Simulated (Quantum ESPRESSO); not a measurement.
# Pt(100) under a row of overlayers, part 2 of 11

Wanted: work-function changes of Pt(100) along a row of adsorbates.

Quantum ESPRESSO 7.5; plane-wave DFT, PBE, GBRV ultrasoft pseudopotentials.

So far. Step 2 (Relaxation with pw.x, clean face, with nosym = False): The message: “checkallsym (1): some of the original symmetry operations not satisfied”. The slab starts symmetric, and holding atoms on one side alone breaks that symmetry at the first step; without symmetry the check falls away, at the price of more k points. Step 3 (Relaxation with pw.x, clean face): The relaxation lowers the energy by 2 meV an atom. On the free atoms the largest force ends at 0.015 eV/Å.

## (4) Ground state, clean face

The effective screening medium with bc1 puts vacuum on both sides and removes the images along the normal. The slab must sit about z = 0, symmetry is kept, and the .esm1 file holds the planar potential.

File clean.esm.in:

```
&control
  prefix = 'clean.esm'
  outdir = './out'
  pseudo_dir = './pseudo'
  calculation = 'scf'
  tprnfor = .true.
/
&system
  ibrav = 0
  nat = 5
  ntyp = 1
  ecutwfc = 40
  ecutrho = 200
  occupations = 'smearing'
  smearing = 'mv'
  degauss = 0.02
  assume_isolated = 'esm'
  esm_bc = 'bc1'
/
&electrons
  conv_thr = 1e-07
  mixing_beta = 0.4
  electron_maxstep = 120
  mixing_mode = 'local-TF'
/
ATOMIC_SPECIES
  Pt  195.0840  pt_pbe_v1.4.uspp.F.UPF
CELL_PARAMETERS angstrom
  2.77185858225127 0.00000000000000 0.00000000000000
  0.00000000000000 2.77185858225127 0.00000000000000
  0.00000000000000 0.00000000000000 23.84000000000000
ATOMIC_POSITIONS crystal
  Pt  0.000000000000 0.000000000000 -0.165802604250
  Pt  0.500000000000 0.500000000000 -0.083587839150
  Pt  0.000000000000 0.000000000000 -0.001373074050
  Pt  0.499999946800 0.499999973600 0.082971299650
  Pt  0.000000004200 -0.000000112800 0.165802604250
K_POINTS automatic
  10 10 1 0 0 0
```

Command:

```bash
OMP_NUM_THREADS=1 mpirun -n 4 pw.x -nk 4 -in clean.esm.in > clean.esm.out
```

The program printed:

```text
[banner, memory and clock lines left out]
Program PWSCF v.7.5 starts
[citation notice left out]

[...]
Message from routine setup:
[...]
bravais-lattice index     =            0
     lattice parameter (alat)  =       5.2381  a.u.
     unit-cell volume          =    1236.0755 (a.u.)^3
     number of atoms/cell      =            5
     number of atomic types    =            1
     number of electrons       =        80.00
     number of Kohn-Sham states=           48
     kinetic-energy cutoff     =      40.0000  Ry
     charge density cutoff     =     200.0000  Ry
     scf convergence threshold =      1.0E-07
     mixing beta               =       0.4000
     number of iterations used =            8  local-TF  mixing
     Exchange-correlation=  SLA  PW   PBX  PBC
                           (   1   4   3   4   0   0   0)

     Effective Screening Medium Method
     Boundary Conditions: Vacuum-Slab-Vacuum
     total charge in unit cell        =   0.0000
     grid points for fit at edges     =        4

[...]
PseudoPot. # 1 for Pt read from file:
     ./pseudo/pt_pbe_v1.4.uspp.F.UPF
     Pseudo is Ultrasoft + core correction, Zval = 16.0
     Generated by new atomic code, or converted to UPF format
     Using radial grid of  985 points,  6 beta functions with:
                l(1) =   0
                l(2) =   0
                l(3) =   1
                l(4) =   1
                l(5) =   2
                l(6) =   2
     Q(r) pseudized with  8 coefficients,  rinner =    1.300   1.300   1.300
                                                       1.300   1.300

     atomic species   valence    mass     pseudopotential
     Pt               16.00   195.08400     Pt( 1.00)

      8 Sym. Ops. (no inversion) found

[...]
number of k points=    21  Marzari-Vanderbilt smearing, width (Ry)=  0.0200
[...]
Dense  grid:    59119 G-vectors     FFT dimensions: (  24,  24, 216)

     Smooth grid:    42353 G-vectors     FFT dimensions: (  24,  24, 192)

     Initial potential from superposition of free atoms

     starting charge      77.4999, renormalised to      80.0000

     negative rho (up, down):  9.711E-01 0.000E+00
     Starting wfcs are   60 randomized atomic wfcs

     per-process dynamical memory:    63.8 Mb

     Self-consistent Calculation

     iteration #  1     ecut=    40.00 Ry     beta= 0.40
     Davidson diagonalization with overlap
     ethr =  1.00E-02,  avg # of iterations =  6.6

     negative rho (up, down):  9.290E-01 0.000E+00

     total energy              =   -1053.59930817 Ry
     estimated scf accuracy    <       8.83924083 Ry

     iteration #  2     ecut=    40.00 Ry     beta= 0.40
[...]
negative rho (up, down):  9.154E-01 0.000E+00

[...]
total energy              =   -1053.16999710 Ry
     estimated scf accuracy    <       2.59843986 Ry

     iteration #  3     ecut=    40.00 Ry     beta= 0.40
[...]
negative rho (up, down):  9.169E-01 0.000E+00

[...]
total energy              =   -1053.15304828 Ry
     estimated scf accuracy    <       0.91479452 Ry

     iteration #  4     ecut=    40.00 Ry     beta= 0.40
[...]
negative rho (up, down):  9.311E-01 0.000E+00

[...]
total energy              =   -1053.14904762 Ry
     estimated scf accuracy    <       0.15033764 Ry

     iteration #  5     ecut=    40.00 Ry     beta= 0.40
[...]
c_bands:  2 eigenvalues not converged
     c_bands:  1 eigenvalues not converged
     c_bands:  2 eigenvalues not converged
[...]
negative rho (up, down):  9.416E-01 0.000E+00

[...]
total energy              =   -1053.31876495 Ry
     estimated scf accuracy    <       0.09877907 Ry

     iteration #  6     ecut=    40.00 Ry     beta= 0.40
[...]
negative rho (up, down):  9.637E-01 0.000E+00

[...]
total energy              =   -1053.32597032 Ry
     estimated scf accuracy    <       0.01861174 Ry

[...]
iteration # 26     ecut=    40.00 Ry     beta= 0.40
[...]
negative rho (up, down):  9.041E-01 0.000E+00

[...]
total energy              =   -1053.34224848 Ry
     estimated scf accuracy    <       0.00000020 Ry

     iteration # 27     ecut=    40.00 Ry     beta= 0.40
[...]
negative rho (up, down):  9.041E-01 0.000E+00

[...]
total energy              =   -1053.34225054 Ry
     estimated scf accuracy    <       0.00000010 Ry

     iteration # 28     ecut=    40.00 Ry     beta= 0.40
[...]
negative rho (up, down):  9.041E-01 0.000E+00

[...]
total energy              =   -1053.34225328 Ry
     estimated scf accuracy    <       0.00000014 Ry

     iteration # 29     ecut=    40.00 Ry     beta= 0.40
[...]
negative rho (up, down):  9.041E-01 0.000E+00

[...]
End of self-consistent calculation

          k = 0.0000 0.0000 0.0000 (  5347 PWs)   bands (ev):

   -58.6868 -58.5173 -58.4435 -58.4435 -58.3783 -58.3590 -58.3590 -58.2978
   -58.2978 -57.7544 -57.7544 -57.7316 -57.7316 -57.6682 -57.6407 -15.3534
   -14.0593 -12.7265 -12.1865 -12.0413 -11.9087 -11.4347 -10.6590  -9.9024
    -9.5707  -9.1435  -9.1435  -8.3549  -8.3293  -8.3293  -7.9527  -7.4540
    -7.2659  -7.2188  -7.2188  -7.1205  -6.6865  -6.1968  -6.0555  -6.0555
    -5.6723  -5.5784  -5.3970  -5.3970  -5.0416  -3.8522  -0.7039  -0.1783

          k = 0.0000 0.1000 0.0000 (  5305 PWs)   bands (ev):

   -58.6801 -58.5331 -58.4499 -58.4388 -58.4075 -58.3582 -58.3577 -58.3206
   -58.2974 -57.7776 -57.7548 -57.7527 -57.7300 -57.6661 -57.6387 -15.0966
   -13.8358 -12.5341 -12.0066 -11.8634 -11.7216 -11.2694 -10.5429  -9.8429
    -9.4396  -9.2035  -9.0843  -8.8675  -8.3856  -8.3657  -7.8570  -7.6327
    -7.5048  -7.4508  -7.1851  -6.6727  -6.6408  -6.6120  -6.5797  -5.8793
    -5.8777  -5.8372  -5.6856  -5.3548  -4.2071  -2.7933  -0.5088   0.0439

[...]
the Fermi energy is    -5.7047 ev

!    total energy              =   -1053.34225681 Ry
     estimated scf accuracy    <       0.00000008 Ry
     smearing contrib. (-TS)   =       0.00052260 Ry
     internal energy E=F+TS    =   -1053.34277941 Ry

     The total energy is F=E-TS. E is the sum of the following terms:
     one-electron contribution =   17950.23206451 Ry
     hartree contribution      =   -8984.52070080 Ry
     xc contribution           =    -284.35100848 Ry
     ewald contribution        =   -9734.70313464 Ry

     convergence has been achieved in  29 iterations

     negative rho (up, down):  9.041E-01 0.000E+00

     Forces acting on atoms (cartesian axes, Ry/au):

     atom    1 type  1   force =     0.00000000    0.00000000   -0.00427305
     atom    2 type  1   force =     0.00000000    0.00000000   -0.00823157
     atom    3 type  1   force =     0.00000000    0.00000000    0.01301558
     atom    4 type  1   force =     0.00000000    0.00000000   -0.00055389
     atom    5 type  1   force =     0.00000000    0.00000000    0.00011449

     Total force =     0.015992     Total SCF correction =     0.003009
     SCF correction compared to forces is large: reduce conv_thr to get better values

[...]
```

Wall time 2 min (4 MPI ranks of Arm Neoverse V1, shared host); peak memory 0.56 GiB.

Numbers from this step:

```
Fermi energy                                                   : -5.705 eV
vacuum line at the lower end of the cell, over the Fermi level : 5.705 eV
vacuum line at the upper end of the cell, over the Fermi level : 5.705 eV
```

The potential energy, planar mean oscillates, so the rows of the table below give means over windows of 1.99 Å about each position, cut where the curve ends. Its maxima inside the range that stand out by 2 % of the span (Å: eV): -3.0: -2.30, -1.0: -2.65, 1.0: -2.06, 3.0: -2.11. Its minima: -4.0: -20.9, -2.0: -21.3, 0.0: -21.3, 2.0: -21.3, 4.0: -20.9.

Electrostatic potential energy of an electron; zero at the Fermi level. Potential energy, planar mean against z; means over each step:

```csv
z (Å),"potential energy, planar mean (eV)"
-10.93,5.70
-8.94,5.70
-6.95,5.66
-4.96,-3.10
-2.96,-12.3
-0.97,-12.5
1.02,-11.8
3.01,-12.1
5.00,-2.57
6.99,5.66
8.98,5.70
10.96,5.70
```

The vacuum levels are read from the outermost 0.7 Å of the cell on either side.

The run needed 29 iterations to bring the estimated error under 1e-07 Ry; the largest force on any atom, held or free, is 0.33 eV/Å.

Inside the slab this potential holds the local part of the pseudopotentials, which can be repulsive at the nuclei; only its value in the vacuum has a meaning of its own.

## (5) Projections on atomic orbitals, clean face

Projections on atomic orbitals tell which layers and orbitals hold the states near the zero of energy.

File clean.pdos.in:

```
&projwfc
  prefix = 'clean.esm'
  outdir = './out'
  filpdos = 'clean.pdos'
  Emin = -13.705
  Emax = -1.705
  DeltaE = 0.1
  ngauss = 0
  degauss = 0.01
/
```

Command:

```bash
OMP_NUM_THREADS=1 mpirun -n 4 projwfc.x -in clean.pdos.in > clean.pdos.out
```

The program printed:

```text
[banner, memory and clock lines left out]
Program PROJWFC v.7.5 starts

          URL

     ./out/clean.esm.save/

     IMPORTANT: XC functional enforced from input :
     Exchange-correlation= PBE
                           (   1   4   3   4   0   0   0)
     Any further DFT definition will be discarded
     Please, verify this is what you really want

     negative rho (up, down):  9.041E-01 0.000E+00

     Gaussian broadening (read from input): ngauss,degauss=   0    0.010000

     Calling projwave ....
     one sub-group per band group will be used

     linear algebra parallelized on   4 procs

  Problem Sizes
  natomwfc =           60
  nx       =           30
  nbnd     =           48
  nkstot   =           21
  npwx     =         1386
  nkb      =           90

     Atomic states used for projection
     (read from pseudopotential files):

     state #   1: atom   1 (Pt ), wfc  1 (l=1 m= 1)
     state #   2: atom   1 (Pt ), wfc  1 (l=1 m= 2)
     state #   3: atom   1 (Pt ), wfc  1 (l=1 m= 3)
     state #   4: atom   1 (Pt ), wfc  2 (l=2 m= 1)
     state #   5: atom   1 (Pt ), wfc  2 (l=2 m= 2)
     state #   6: atom   1 (Pt ), wfc  2 (l=2 m= 3)
     state #   7: atom   1 (Pt ), wfc  2 (l=2 m= 4)
     state #   8: atom   1 (Pt ), wfc  2 (l=2 m= 5)
     state #   9: atom   1 (Pt ), wfc  3 (l=0 m= 1)
     state #  10: atom   1 (Pt ), wfc  4 (l=1 m= 1)
     state #  11: atom   1 (Pt ), wfc  4 (l=1 m= 2)
     state #  12: atom   1 (Pt ), wfc  4 (l=1 m= 3)
     state #  13: atom   2 (Pt ), wfc  1 (l=1 m= 1)
     state #  14: atom   2 (Pt ), wfc  1 (l=1 m= 2)
     state #  15: atom   2 (Pt ), wfc  1 (l=1 m= 3)
     state #  16: atom   2 (Pt ), wfc  2 (l=2 m= 1)
     state #  17: atom   2 (Pt ), wfc  2 (l=2 m= 2)
     state #  18: atom   2 (Pt ), wfc  2 (l=2 m= 3)
     state #  19: atom   2 (Pt ), wfc  2 (l=2 m= 4)
     state #  20: atom   2 (Pt ), wfc  2 (l=2 m= 5)
     state #  21: atom   2 (Pt ), wfc  3 (l=0 m= 1)
     state #  22: atom   2 (Pt ), wfc  4 (l=1 m= 1)
     state #  23: atom   2 (Pt ), wfc  4 (l=1 m= 2)
     state #  24: atom   2 (Pt ), wfc  4 (l=1 m= 3)
     state #  25: atom   3 (Pt ), wfc  1 (l=1 m= 1)
     state #  26: atom   3 (Pt ), wfc  1 (l=1 m= 2)
     state #  27: atom   3 (Pt ), wfc  1 (l=1 m= 3)
     state #  28: atom   3 (Pt ), wfc  2 (l=2 m= 1)
     state #  29: atom   3 (Pt ), wfc  2 (l=2 m= 2)
     state #  30: atom   3 (Pt ), wfc  2 (l=2 m= 3)
     state #  31: atom   3 (Pt ), wfc  2 (l=2 m= 4)
     state #  32: atom   3 (Pt ), wfc  2 (l=2 m= 5)
     state #  33: atom   3 (Pt ), wfc  3 (l=0 m= 1)
     state #  34: atom   3 (Pt ), wfc  4 (l=1 m= 1)
     state #  35: atom   3 (Pt ), wfc  4 (l=1 m= 2)
     state #  36: atom   3 (Pt ), wfc  4 (l=1 m= 3)
     state #  37: atom   4 (Pt ), wfc  1 (l=1 m= 1)
     state #  38: atom   4 (Pt ), wfc  1 (l=1 m= 2)
     state #  39: atom   4 (Pt ), wfc  1 (l=1 m= 3)
     state #  40: atom   4 (Pt ), wfc  2 (l=2 m= 1)
     state #  41: atom   4 (Pt ), wfc  2 (l=2 m= 2)
     state #  42: atom   4 (Pt ), wfc  2 (l=2 m= 3)
     state #  43: atom   4 (Pt ), wfc  2 (l=2 m= 4)
     state #  44: atom   4 (Pt ), wfc  2 (l=2 m= 5)
     state #  45: atom   4 (Pt ), wfc  3 (l=0 m= 1)
     state #  46: atom   4 (Pt ), wfc  4 (l=1 m= 1)
     state #  47: atom   4 (Pt ), wfc  4 (l=1 m= 2)
     state #  48: atom   4 (Pt ), wfc  4 (l=1 m= 3)
     state #  49: atom   5 (Pt ), wfc  1 (l=1 m= 1)
     state #  50: atom   5 (Pt ), wfc  1 (l=1 m= 2)
     state #  51: atom   5 (Pt ), wfc  1 (l=1 m= 3)
     state #  52: atom   5 (Pt ), wfc  2 (l=2 m= 1)
     state #  53: atom   5 (Pt ), wfc  2 (l=2 m= 2)
     state #  54: atom   5 (Pt ), wfc  2 (l=2 m= 3)
     state #  55: atom   5 (Pt ), wfc  2 (l=2 m= 4)
     state #  56: atom   5 (Pt ), wfc  2 (l=2 m= 5)
     state #  57: atom   5 (Pt ), wfc  3 (l=0 m= 1)
     state #  58: atom   5 (Pt ), wfc  4 (l=1 m= 1)
     state #  59: atom   5 (Pt ), wfc  4 (l=1 m= 2)
     state #  60: atom   5 (Pt ), wfc  4 (l=1 m= 3)

[... projections of each state ...]
Lowdin Charges:

     Atom #   1: total charge =  15.9697, s =  0.4483,
     Atom #   1: total charge =  15.9697, p =  6.7831, pz=  2.1816, px=  2.3008, py=  2.3008,
     Atom #   1: total charge =  15.9697, d =  8.7383, dz2=  1.8367, dxz=  1.7570, dyz=  1.7570, dx2-y2=  1.5815, dxy=  1.8062,
     Atom #   2: total charge =  16.0116, s =  0.3536,
     Atom #   2: total charge =  16.0116, p =  7.0266, pz=  2.3614, px=  2.3326, py=  2.3326,
     Atom #   2: total charge =  16.0116, d =  8.6314, dz2=  1.8311, dxz=  1.6460, dyz=  1.6460, dx2-y2=  1.6711, dxy=  1.8371,
     Atom #   3: total charge =  15.9818, s =  0.3503,
     Atom #   3: total charge =  15.9818, p =  6.9955, pz=  2.3353, px=  2.3301, py=  2.3301,
     Atom #   3: total charge =  15.9818, d =  8.6360, dz2=  1.8171, dxz=  1.6622, dyz=  1.6622, dx2-y2=  1.6854, dxy=  1.8091,
     Atom #   4: total charge =  16.0139, s =  0.3562,
     Atom #   4: total charge =  16.0139, p =  7.0200, pz=  2.3572, px=  2.3314, py=  2.3314,
     Atom #   4: total charge =  16.0139, d =  8.6377, dz2=  1.8247, dxz=  1.6548, dyz=  1.6548, dx2-y2=  1.6591, dxy=  1.8444,
     Atom #   5: total charge =  15.9695, s =  0.4493,
     Atom #   5: total charge =  15.9695, p =  6.7829, pz=  2.1814, px=  2.3007, py=  2.3007,
     Atom #   5: total charge =  15.9695, d =  8.7374, dz2=  1.8336, dxz=  1.7598, dyz=  1.7598, dx2-y2=  1.5790, dxy=  1.8051,
     Spilling Parameter:   0.0007

Note: The following floating-point exceptions are signalling: IEEE_DIVIDE_BY_ZERO IEEE_UNDERFLOW_FLAG
Note: The following floating-point exceptions are signalling: IEEE_DIVIDE_BY_ZERO IEEE_UNDERFLOW_FLAG
Note: The following floating-point exceptions are signalling: IEEE_DIVIDE_BY_ZERO IEEE_UNDERFLOW_FLAG
Note: The following floating-point exceptions are signalling: IEEE_DIVIDE_BY_ZERO IEEE_UNDERFLOW_FLAG
```

Wall time 1.4 s (4 MPI ranks); peak memory 0.09 GiB.

This step gave:

| Item | Value |
| --- | --- |
| spilling of the projection | 7.00e-4 |

Projected DOS an atom over height of the atomic layer and energy from the Fermi level. Columns are the atomic layers from the bottom up.

Values in states/eV, 22 rows by 5 columns, each cell a mean:
```
0.24 0.14 0.15 0.14 0.24
0.36 0.22 0.21 0.23 0.37
0.97 0.83 0.79 0.85 0.98
1.62 1.66 1.80 1.62 1.63
1.93 1.57 1.35 1.63 2.03
2.38 1.32 0.91 1.38 2.44
2.06 1.17 1.23 1.22 2.04
2.18 1.17 1.43 1.20 2.08
1.77 0.97 1.32 1.05 1.83
2.27 1.32 1.15 1.51 2.31
1.28 1.25 1.23 1.32 1.33
1.81 2.21 2.70 2.02 1.72
1.15 1.26 1.68 1.32 1.13
1.15 1.52 1.58 1.60 1.17
0.99 1.34 0.98 1.36 0.98
0.79 1.48 0.90 1.65 0.87
0.86 1.82 1.19 1.76 0.86
0.61 1.60 1.78 1.34 0.55
0.26 0.85 1.03 0.70 0.23
0.19 0.61 0.76 0.50 0.16
0.11 0.21 0.24 0.20 0.11
0.08 0.17 0.21 0.15 0.08
```
Columns: height of the atomic layer (Å) from -3.95 to 3.95; rows upwards: energy from the Fermi level (eV) from -8.00 to 1.50.

The atomic orbitals miss 0.1 % of the occupied states; for empty states the projections can miss much more.

(Part 2 of 11 ends here.)

[Logs are printed without paths, hosts, clocks, repeated set-up lines and the standing remarks that a program may print on its own settings, such as how far it seeks lower states.]

[Hosts, paths, dates, database ids (printed as entryN), source tags and the programs' standing remarks are cut or masked in the printed files.]

[Maps of the electrostatic potential energy from the unnamed code leave out the sawtooth potential of an applied field or a dipole correction, so their vacuum need not be flat; planar profiles and work functions include it.]
